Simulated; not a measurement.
# The 1T-TiTe2 bilayer (AA) between two gates, part 2 of 3

How does the 1T-TiTe2 bilayer (AA) take up charge from its gate?

Plane-wave DFT, PBE-D3(BJ), built-in PAW.

So far. Step 2 (Relaxation): The lattice constant a goes from 3.750 to 3.685 Å.

## (3) Gated layer, added electrons 0, start network

The slab is cut off from its images along the normal. A charged sheet stands for each gate, the layer takes the opposite charge, and a barrier ahead of the sheet keeps electrons from leaking to it. The uncharged case sets the zero; a dense mesh is needed because few carriers fill a small part of the zone.

The cell differs from the one that the last finished run ended in (c 52.352 → 50.677 Å).

The input, input.yaml:

```yaml
crystal:
  lattice:
    - [3.6845500908, 0.0, 0.0]
    - [-1.8422750454, 3.1909139802, 0.0]
    - [0.0, 0.0, 50.6768923465]
  atoms:
    - { symbol: Te, position: [0.6666666667, 0.3333333333, 0.4015636922] }
    - { symbol: Ti, position: [0.0, 0.0, 0.4364319893] }
    - { symbol: Te, position: [0.3333333333, 0.6666666667, 0.4706543663] }
    - { symbol: Te, position: [0.6666666667, 0.3333333333, 0.5293456337] }
    - { symbol: Ti, position: [0.0, 0.0, 0.5635680107] }
    - { symbol: Te, position: [0.3333333333, 0.6666666667, 0.5984363078] }
  periodic: [true, true, false]
  symmetry: { detect: true }
kpoints:
  mp_grid: { grid: [42, 42, 1] }
  band_path:
    path: [[0, 0, 0], [0.5, 0, 0], [0.33333333, 0.33333333, 0], [0, 0, 0]]
    npoints: 16
hamiltonian:
  xc: pbe
  dispersion: d3bj
scf:
  occupations: { method: fermi_dirac, width: 0.02585 }
  convergence: { dr2_threshold: 1.0e-10 }
output:
  forces: true
  eigenvalues: true
  dos: { projected: true, e_range: [-3, 3], de: 0.01 }
  write_potential: true
  write_density: true
  volumetric_format: npy
  elf: true
external_charges:
  - { charge: 0, barrier: 10, axis: 3, height: 33.327, sigma: 0.25 }
  - { charge: 0, barrier: 10, axis: 3, height: 17.35, sigma: 0.25 }
```

Started as:

```console
$ dft run input.yaml --threads 4 --pin off --max-ram 12288MiB --backend cpu --events-out ev --progress --plain --runs-dir out
```

Numbers of over 12 decimals in the logs are rounded to 6 here.

Log:

```text
[...]
Crystal: 6 atoms, lattice volume = 595.812 Å³
Basis set: ecut = 420 eV, 11677 PW (Γ), exchange–correlation on 50×50×720 points (8 copies of the dense FFT grid, shifted against one another)
Bands: 53, of which v1, the nominal top of the filled ones, is band 44 counted from 1 (43 counted from 0)
Symmetry: 12 space group operations
[...]
k-points: 169 of 1764
[...]
SCF iter   1: F=—  HF=-32925.837084 eV  |F-HF|=—  |Δ(HF+E_count)|=         —  Δρ=1.98e-3  dr2=7.42e-2  ethr=1.77e-3  ⟨swp⟩=16.3  Hψ=54574  notcnv=0  defer=54
[...]
SCF iter  10: F=-32925.829514 eV  HF=-32925.829514 eV  |F-HF|=1.51e-9  |Δ(HF+E_count)|=   5.62e-9  Δρ=4.85e-8  dr2=1.13e-11  ethr=1.00e-12  ⟨swp⟩=23.6  Hψ=75808  notcnv=0
SCF 1 converged in 10 iterations: F = -32925.829514 eV  dr2 = 1.13e-11
[...]
NSCF: frozen V_eff on 49 k-points
WARN: The output density's exchange-correlation potential varies sharply where the density is thin. Do not read a vacuum level from v_tot or v_xc, or from such a field of the output density. On a cell that repeats whose density bears no net charge and no dipole along the vacuum's axis use v_es (v_loc + v_h of the components); under efield.dipole_correction with no amplitude use v_es + v_field, which holds any externa [...]
SCF converged after 10 iterations
Free energy (F): -32925.829514 eV
[...]
Internal energy: -32925.822972 eV  (E = F + TS)
E sigma→0 (E₀):  -32925.826243 eV
Entropy (-TS):   -0.006542 eV (-1.090 meV/atom)
Fermi energy:    -4.643910 eV
[...]
--- Forces (eV/Å), atoms and charges each counted from 1 ---
  atom   1  Te     0.00000000     0.00000000     0.05189541
  atom   2  Ti    -0.00000000    -0.00000000     0.00840017
  atom   3  Te    -0.00000000    -0.00000000    -0.00194646
  atom   4  Te     0.00000000     0.00000000     0.00194646
  atom   5  Ti     0.00000000     0.00000000    -0.00840017
  atom   6  Te    -0.00000000    -0.00000000    -0.05189541
  external charge   1     0.00000000     0.00000000     0.05923109
  external charge   2     0.00000000     0.00000000    -0.05925446
  max |Σ_I F_I| component, the external charges' with the atoms': 2.34e-5 eV/Å
--- Band table (eV; the first three rows and the last of 169) ---
  k-point 0: bands = [... 40 lower, -4.3018, -4.1876, -4.1876, -4.1813, -4.1813, -3.6599, -3.5161, -3.5161, ... 5 higher]
  k-point 1: bands = [... 40 lower, -4.3128, -4.2239, -4.2162, -4.2055, -4.2019, -3.7688, -3.4957, -3.4175, ... 5 higher]
  k-point 2: bands = [... 40 lower, -4.3858, -4.3420, -4.2913, -4.2590, -4.2513, -3.8935, -3.4445, -3.3775, ... 5 higher]
  k-point 168: bands = [... 40 lower, -6.8767, -6.8767, -6.5435, -6.5435, -3.5354, -3.5354, -3.4717, -3.4665, ... 5 higher]
```

It took 4.3 min on 4 threads of Arm Neoverse V1, shared host; peak memory 3.8 GiB; 17 min of CPU time.

This step gave:

```
energy at zero smearing                                                             : -32925.8262 eV
potential beyond the upper barrier and gate, less the barrier, from the Fermi level : 4.644 eV
```

Running mean over a fixed 2.7 Å (it still follows the layers) of the planar mean; beyond a gate it holds the 10 eV model barrier. Table of electron's electrostatic potential energy less the Fermi level by z:

z (Å), electron's electrostatic potential energy less the Fermi level (eV) and a bar from the least value:
```
        4       14.6 ##############################
        6       14.6 ##############################
        8       14.6 ##############################
       10       14.6 ##############################
       12       14.6 ##############################
       14       14.6 ##############################
       16       14.3 #############################
       18        6.8 ##################
       20       -0.5 #######
       22       -5.2 
       24       -1.5 ######
       26        0.0 ########
       28       -4.5 #
       30       -2.8 ####
       32        3.1 #############
       34       12.2 ##########################
       36       14.6 ##############################
       38       14.6 ##############################
       40       14.6 ##############################
       42       14.6 ##############################
       44       14.6 ##############################
       46       14.6 ##############################
```

The density of states has structure finer than the step of the table below, so its rows give means over 0.1 eV, whole bins alone (the curve runs from -3 to 1.99 eV). Peaks (eV: height): -2.14: 11.6, -1.47: 20.8, -1.42: 15.0, 1.20: 16.1, 1.32: 25.3, 1.54: 24.1, 1.66: 17.3.

Density of states against energy, zero at the Fermi level; means over each step:

energy (eV), density of states (states/eV a cell) and a bar:
```
     -2.9        4.4 ########
     -2.8        4.4 ########
     -2.7        3.5 ######
     -2.6        7.0 #############
     -2.5        6.7 #############
     -2.4        8.1 ###############
     -2.3        5.3 ##########
     -2.2        6.1 ###########
     -2.1        7.0 #############
     -2.0        6.8 #############
     -1.9        8.8 ################
     -1.8        7.8 ##############
     -1.7        8.7 ################
     -1.6        8.0 ###############
     -1.5       11.2 #####################
     -1.4        9.9 ##################
     -1.3        7.1 #############
     -1.2        3.5 #######
     -1.1        3.2 ######
     -1.0        3.1 ######
     -0.9        3.2 ######
     -0.8        3.6 #######
     -0.7        3.3 ######
     -0.6        3.9 #######
     -0.5        3.0 ######
     -0.4        1.8 ###
     -0.3        1.6 ###
     -0.2        2.0 ####
     -0.1        2.2 ####
      0.0        2.9 #####
      0.1        3.3 ######
      0.2        3.8 #######
      0.3        5.0 #########
      0.4        6.6 ############
      0.5        4.5 ########
      0.6        5.6 ##########
      0.7        3.3 ######
      0.8        2.5 #####
      0.9        2.0 ####
      1.0        2.4 ####
      1.1        4.7 #########
      1.2        9.3 #################
      1.3       16.2 ##############################
      1.4       13.3 #########################
      1.5       15.6 #############################
      1.6       12.5 #######################
      1.7        6.9 #############
      1.8        0.2 
      1.9        0.0
```

Projected DOS per atom over height of the atomic layer and energy from the Fermi level. Layers: Te Ti Te Te Ti Te from below.

Ten even steps from '0' (0.0 states/eV) to '9' (6.2 states/eV), each cell a mean:
```
000000
050050
191191
050050
010010
010010
030030
030030
010010
000000
000000
100001
100001
000000
111111
222222
222222
211112
211112
211112
101101
101101
```
Columns: height of the atomic layer (Å) from 20.4 to 30.3 (not evenly spaced); rows upwards: energy from the Fermi level (eV) from -2.98 to 1.97.

Electronic bands along the path, in eV, zero at the Fermi level:

| point | band 41 | band 42 | band 43 | band 44 | band 45 | band 46 | band 47 | band 48 |
| --- | --- | --- | --- | --- | --- | --- | --- | --- |
| Γ | 0.34 | 0.46 | 0.46 | 0.46 | 0.46 | 0.98 | 1.13 | 1.13 |
| halfway | -1.42 | -0.75 | -0.53 | -0.37 | 0.07 | 0.25 | 1.23 | 1.42 |
| M | -1.72 | -1.45 | -0.79 | -0.50 | -0.29 | -0.09 | 1.31 | 1.31 |
| halfway | -2.11 | -2.04 | -1.86 | -1.64 | 0.50 | 0.74 | 1.32 | 1.36 |
| K | -2.23 | -2.23 | -1.90 | -1.90 | 1.11 | 1.11 | 1.17 | 1.18 |
| halfway | -1.60 | -1.47 | -1.18 | -0.80 | 0.49 | 0.61 | 1.11 | 1.27 |
| Γ | 0.34 | 0.46 | 0.46 | 0.46 | 0.46 | 0.98 | 1.13 | 1.13 |

Force by atom:

| atom | x (eV/Å) | y (eV/Å) | z (eV/Å) | size |
| --- | --- | --- | --- | --- |
| Te1 | 0.0000 | 0.0000 | 0.0519 | 0.0519 |
| Ti2 | 0.0000 | 0.0000 | 0.0084 | 0.0084 |
| Te3 | 0.0000 | 0.0000 | -0.0019 | 0.0019 |
| Te4 | 0.0000 | 0.0000 | 0.0019 | 0.0019 |
| Ti5 | 0.0000 | 0.0000 | -0.0084 | 0.0084 |
| Te6 | 0.0000 | 0.0000 | -0.0519 | 0.0519 |

ELF in the ca plane at fractional y = 0.000, with atoms of Ti within 0.2 Å of it. It is the smooth field of the valence electrons, not physical close to the nuclei.

Values, 6 rows by 16 columns, each cell a mean:
```
0.00 0.00 0.00 0.00 0.00 0.02 0.12 0.23 0.39 0.43 0.21 0.13 0.04 0.21 0.24 0.51
0.00 0.00 0.00 0.00 0.01 0.15 0.47 0.57 0.26 0.23 0.56 0.41 0.17 0.54 0.44 0.19
0.00 0.00 0.00 0.00 0.03 0.37 0.66 0.56 0.46 0.41 0.58 0.54 0.30 0.58 0.59 0.30
0.00 0.00 0.00 0.00 0.02 0.31 0.64 0.58 0.41 0.35 0.60 0.53 0.27 0.59 0.58 0.23
0.00 0.00 0.00 0.00 0.00 0.08 0.34 0.49 0.29 0.29 0.47 0.32 0.11 0.45 0.35 0.33
0.00 0.00 0.00 0.00 0.00 0.01 0.08 0.16 0.37 0.39 0.14 0.09 0.03 0.15 0.22 0.39
```
Columns run along c (16.0 Å, from fractional 0.26 to 0.58 of the cell), rows up along a (3.7 Å). Atoms in or near the plane, at fractional coordinates: Ti at (0.44, 0.00), Ti at (0.56, 0.00).

Electrostatic potential energy in the ca plane at fractional y = 0.000, with atoms of Ti within 0.2 Å of it. With pseudopotentials it is smooth inside the atoms' cores, unlike the true potential.

Ten even steps from '0' (-40 eV) to '9' (10 eV), each cell a mean:
```
99999999999988877777764000046777777777763000
99999999999988777777765311356777777777765211
99999999999988777776666555666667777776666555
99999999999988777765566766766566777765566767
99999999999988777765466777765456777664567777
99999999999988777765566777765556777765567777
99999999999988777766666666666667777766666666
99999999999988777777776433466777777777765423
99999999999988777777764100156777777777764000
99999999999988877777763000046777777777762000
```
Columns run along c (16.0 Å, from fractional 0.26 to 0.58 of the cell; values clipped at the 3rd and 97th percentile), rows up along a (3.7 Å). Atoms in or near the plane, at fractional coordinates: Ti at (0.44, 0.00), Ti at (0.56, 0.00).

Valence density in the ca plane at fractional y = 0.000, with atoms of Ti within 0.2 Å of it. It is the smooth field of the valence electrons, not physical close to the nuclei.

Values in units of 1e0 e/Å³, 6 rows by 16 columns, each cell a mean:
```
0.0 0.0 0.0 0.0 0.0 0.0 0.1 0.1 2.7 3.7 0.2 0.1 0.0 0.1 0.5 5.4
0.0 0.0 0.0 0.0 0.0 0.0 0.1 0.3 0.3 0.4 0.3 0.1 0.1 0.2 0.3 0.4
0.0 0.0 0.0 0.0 0.0 0.0 0.2 0.4 0.2 0.2 0.4 0.3 0.1 0.4 0.3 0.1
0.0 0.0 0.0 0.0 0.0 0.0 0.2 0.4 0.2 0.2 0.4 0.2 0.1 0.3 0.3 0.2
0.0 0.0 0.0 0.0 0.0 0.0 0.1 0.2 0.7 0.8 0.2 0.1 0.1 0.2 0.3 1.2
0.0 0.0 0.0 0.0 0.0 0.0 0.0 0.1 3.8 5.0 0.2 0.1 0.0 0.1 0.7 7.3
```
Columns run along c (16.0 Å, from fractional 0.26 to 0.58 of the cell), rows up along a (3.7 Å). Atoms in or near the plane, at fractional coordinates: Ti at (0.44, 0.00), Ti at (0.56, 0.00).

There is no gap.

## (4) Gated layer, added electrons 1×10¹³ per cm², start atoms

input.yaml, the sections that differ from step 3:

```yaml
total_charge: -0.011758
kpoints:
  mp_grid: { grid: [42, 42, 1] }
output:
  forces: true
  eigenvalues: true
  write_potential: true
  write_density: true
  volumetric_format: npy
external_charges:
  - { charge: 0, barrier: 10, axis: 3, height: 33.327, sigma: 0.25 }
  - { charge: 0.005879, axis: 3, height: 34.827, sigma: 0.42 }
  - { charge: 0, barrier: 10, axis: 3, height: 17.35, sigma: 0.25 }
  - { charge: 0.005879, axis: 3, height: 15.85, sigma: 0.42 }
# crystal, hamiltonian, scf: as in step 3
```

Log:

```text
[...]
Crystal: 6 atoms, lattice volume = 595.812 Å³
Basis set: ecut = 420 eV, 11677 PW (Γ), exchange–correlation on 50×50×720 points (8 copies of the dense FFT grid, shifted against one another)
Bands: 53, of which v1, the nominal top of the filled ones, is band 44 counted from 1 (43 counted from 0)
Symmetry: 12 space group operations
[...]
k-points: 169 of 1764
[...]
SCF iter   1: F=—  HF=-32926.581702 eV  |F-HF|=—  |Δ(HF+E_count)|=         —  Δρ=1.38e-2  dr2=3.68e0  ethr=3.10e-3  ⟨swp⟩=16.7  Hψ=55676  notcnv=0
[...]
SCF iter  12: F=-32925.882486 eV  HF=-32925.882486 eV  |F-HF|=6.69e-10  |Δ(HF+E_count)|=   1.62e-9  Δρ=4.44e-8  dr2=1.85e-11  ethr=1.00e-12  ⟨swp⟩=24.4  Hψ=70436  notcnv=0
SCF 1 converged in 12 iterations: F = -32925.882486 eV  dr2 = 1.85e-11
[...]
SCF converged after 12 iterations
Free energy (F): -32925.882486 eV
[...]
Internal energy: -32925.875936 eV  (E = F + TS)
E sigma→0 (E₀):  -32925.879211 eV
Entropy (-TS):   -0.006549 eV (-1.092 meV/atom)
Fermi energy:    -4.345154 eV
[...]
--- Forces (eV/Å), atoms and charges each counted from 1 ---
  atom   1  Te     0.00000000     0.00000000     0.05420273
  atom   2  Ti     0.00000000    -0.00000000     0.01106184
  atom   3  Te     0.00000000    -0.00000000    -0.00504565
  atom   4  Te     0.00000000     0.00000000     0.00504565
  atom   5  Ti     0.00000000     0.00000000    -0.01106184
  atom   6  Te    -0.00000000    -0.00000000    -0.05420273
  external charge   1     0.00000000     0.00000000     0.06113221
  external charge   2     0.00000000     0.00000000    -0.00026525
  external charge   3     0.00000000     0.00000000    -0.06115618
  external charge   4     0.00000000     0.00000000     0.00026525
  max |Σ_I F_I| component, the external charges' with the atoms': 2.40e-5 eV/Å
--- Band table (eV; the first three rows and the last of 169) ---
  k-point 0: bands = [... 40 lower, -4.0091, -3.8913, -3.8913, -3.8849, -3.8849, -3.3635, -3.2222, -3.2222, ... 5 higher]
  k-point 1: bands = [... 40 lower, -4.0199, -3.9277, -3.9200, -3.9093, -3.9056, -3.4730, -3.2016, -3.1228, ... 5 higher]
  k-point 2: bands = [... 40 lower, -4.0913, -4.0468, -3.9953, -3.9629, -3.9562, -3.5976, -3.1502, -3.0838, ... 5 higher]
  k-point 168: bands = [... 40 lower, -6.5846, -6.5846, -6.2533, -6.2533, -3.2405, -3.2405, -3.1752, -3.1699, ... 5 higher]
```

Elapsed: 4.1 min, on 4 threads; peak memory 3.8 GiB.

Numbers from this step:

```yaml
energy_at_zero_smearing: -32925.8792 eV
potential_beyond_the_upper_barrier_and_gate_less_the_barrier_from_the_fermi_level: 4.345 eV
```

Force by atom:

| atom | x (eV/Å) | y (eV/Å) | z (eV/Å) | size |
| --- | --- | --- | --- | --- |
| Te1 | 0.0000 | 0.0000 | 0.0542 | 0.0542 |
| Ti2 | 0.0000 | 0.0000 | 0.0111 | 0.0111 |
| Te3 | 0.0000 | 0.0000 | -0.0050 | 0.0050 |
| Te4 | 0.0000 | 0.0000 | 0.0050 | 0.0050 |
| Ti5 | 0.0000 | 0.0000 | -0.0111 | 0.0111 |
| Te6 | 0.0000 | 0.0000 | -0.0542 | 0.0542 |

Against the uncharged case this takes +0.30 V.

## (5) Gated layer, added electrons -1×10¹³ per cm², start atoms

Changes to input.yaml since step 4:

```diff
@@ -14,3 +14,3 @@
   symmetry: { detect: true }
-total_charge: -0.011758
+total_charge: 0.011758
 kpoints:
@@ -31,4 +31,4 @@
   - { charge: 0, barrier: 10, axis: 3, height: 33.327, sigma: 0.25 }
-  - { charge: 0.005879, axis: 3, height: 34.827, sigma: 0.42 }
+  - { charge: -0.005879, axis: 3, height: 34.827, sigma: 0.42 }
   - { charge: 0, barrier: 10, axis: 3, height: 17.35, sigma: 0.25 }
-  - { charge: 0.005879, axis: 3, height: 15.85, sigma: 0.42 }
+  - { charge: -0.005879, axis: 3, height: 15.85, sigma: 0.42 }
```

Log:

```text
[...]
Crystal: 6 atoms, lattice volume = 595.812 Å³
Basis set: ecut = 420 eV, 11677 PW (Γ), exchange–correlation on 50×50×720 points (8 copies of the dense FFT grid, shifted against one another)
Bands: 53, of which v1, the nominal top of the filled ones, is band 44 counted from 1 (43 counted from 0)
Symmetry: 12 space group operations
[...]
k-points: 169 of 1764
[...]
--- Band table (eV; the first three rows and the last of 169) ---
  k-point 0: bands = [... 40 lower, -4.5951, -4.4847, -4.4847, -4.4783, -4.4783, -3.9570, -3.8108, -3.8108, ... 5 higher]
  k-point 1: bands = [... 40 lower, -4.6064, -4.5207, -4.5132, -4.5024, -4.4988, -4.0653, -3.7904, -3.7129, ... 5 higher]
  k-point 2: bands = [... 40 lower, -4.6810, -4.6379, -4.5880, -4.5558, -4.5470, -4.1901, -3.7395, -3.6719, ... 5 higher]
  k-point 168: bands = [... 40 lower, -7.1696, -7.1696, -6.8343, -6.8343, -3.8310, -3.8310, -3.7690, -3.7637, ... 5 higher]
[key lines of the parts left out:]
SCF converged after 12 iterations
Free energy (F): -32925.773278 eV
Fermi energy:    -4.943330 eV
```

It took 4.1 min on 4 threads; peak memory 3.8 GiB.

Against the uncharged case this takes -0.30 V.

## (6) Gated layer, added electrons 3×10¹³ per cm², start atoms

Changes to input.yaml since step 5:

```diff
@@ -14,3 +14,3 @@
   symmetry: { detect: true }
-total_charge: 0.011758
+total_charge: -0.035272
 kpoints:
@@ -31,4 +31,4 @@
   - { charge: 0, barrier: 10, axis: 3, height: 33.327, sigma: 0.25 }
-  - { charge: -0.005879, axis: 3, height: 34.827, sigma: 0.42 }
+  - { charge: 0.017636, axis: 3, height: 34.827, sigma: 0.42 }
   - { charge: 0, barrier: 10, axis: 3, height: 17.35, sigma: 0.25 }
-  - { charge: -0.005879, axis: 3, height: 15.85, sigma: 0.42 }
+  - { charge: 0.017636, axis: 3, height: 15.85, sigma: 0.42 }
```

Log:

```text
[...]
Crystal: 6 atoms, lattice volume = 595.812 Å³
Basis set: ecut = 420 eV, 11677 PW (Γ), exchange–correlation on 50×50×720 points (8 copies of the dense FFT grid, shifted against one another)
Bands: 53, of which v1, the nominal top of the filled ones, is band 44 counted from 1 (43 counted from 0)
Symmetry: 12 space group operations
[...]
k-points: 169 of 1764
[...]
--- Band table (eV; the first three rows and the last of 169) ---
  k-point 0: bands = [... 40 lower, -3.4259, -3.3007, -3.3007, -3.2943, -3.2943, -2.7727, -2.6364, -2.6364, ... 5 higher]
  k-point 1: bands = [... 40 lower, -3.4364, -3.3374, -3.3296, -3.3189, -3.3151, -2.8835, -2.6156, -2.5356, ... 5 higher]
  k-point 2: bands = [... 40 lower, -3.5046, -3.4584, -3.4054, -3.3728, -3.3681, -3.0079, -2.5637, -2.4987, ... 5 higher]
  k-point 168: bands = [... 40 lower, -6.0031, -6.0031, -5.6746, -5.6746, -2.6529, -2.6529, -2.5842, -2.5790, ... 5 higher]
[key lines of the parts left out:]
SCF converged after 12 iterations
Free energy (F): -32925.978659 eV
Fermi energy:    -3.749714 eV
```

Elapsed: 4.1 min, on 4 threads; peak memory 3.8 GiB.

Against the uncharged case this takes +0.89 V.

## (7) Gated layer, added electrons -3×10¹³ per cm², start atoms

Changes to input.yaml since step 6:

```diff
@@ -14,3 +14,3 @@
   symmetry: { detect: true }
-total_charge: -0.035272
+total_charge: 0.035272
 kpoints:
@@ -31,4 +31,4 @@
   - { charge: 0, barrier: 10, axis: 3, height: 33.327, sigma: 0.25 }
-  - { charge: 0.017636, axis: 3, height: 34.827, sigma: 0.42 }
+  - { charge: -0.017636, axis: 3, height: 34.827, sigma: 0.42 }
   - { charge: 0, barrier: 10, axis: 3, height: 17.35, sigma: 0.25 }
-  - { charge: 0.017636, axis: 3, height: 15.85, sigma: 0.42 }
+  - { charge: -0.017636, axis: 3, height: 15.85, sigma: 0.42 }
```

Log:

```text
[...]
Crystal: 6 atoms, lattice volume = 595.812 Å³
Basis set: ecut = 420 eV, 11677 PW (Γ), exchange–correlation on 50×50×720 points (8 copies of the dense FFT grid, shifted against one another)
Bands: 53, of which v1, the nominal top of the filled ones, is band 44 counted from 1 (43 counted from 0)
Symmetry: 12 space group operations
[...]
k-points: 169 of 1764
[...]
--- Band table (eV; the first three rows and the last of 169) ---
  k-point 0: bands = [... 40 lower, -5.1838, -5.0806, -5.0806, -5.0743, -5.0743, -4.5532, -4.4021, -4.4021, ... 5 higher]
  k-point 1: bands = [... 40 lower, -5.1954, -5.1163, -5.1089, -5.0980, -5.0946, -4.6602, -4.3819, -4.3056, ... 5 higher]
  k-point 2: bands = [... 40 lower, -5.2735, -5.2315, -5.1833, -5.1513, -5.1402, -4.7852, -4.3314, -4.2626, ... 5 higher]
  k-point 168: bands = [... 40 lower, -7.7576, -7.7576, -7.4174, -7.4174, -4.4240, -4.4240, -4.3653, -4.3600, ... 5 higher]
[key lines of the parts left out:]
SCF converged after 12 iterations
Free energy (F): -32925.650992 eV
Fermi energy:    -5.544057 eV
```

Wall time 4.2 min (4 threads); peak memory 3.8 GiB; 17 min of CPU time.

Against the uncharged case this takes -0.90 V.

(Part 2 of 3 ends here.)

[Logs are printed without paths, hosts, clocks, repeated set-up lines and the standing remarks that a program may print on its own settings, such as how far it seeks lower states.]

[Hosts, paths, dates, database ids (printed as entryN), source tags and the programs' standing remarks are cut or masked in the printed files.]

[Maps of the electrostatic potential energy from the program leave out the sawtooth potential of an applied field or a dipole correction, so their vacuum need not be flat; planar profiles and work functions include it.]

[The density of states shown here was stored with 400 of the rows of the run's finer table, so its peaks can read low, often by over a quarter, or be missed, and its means over a window can be off by a tenth or more.]
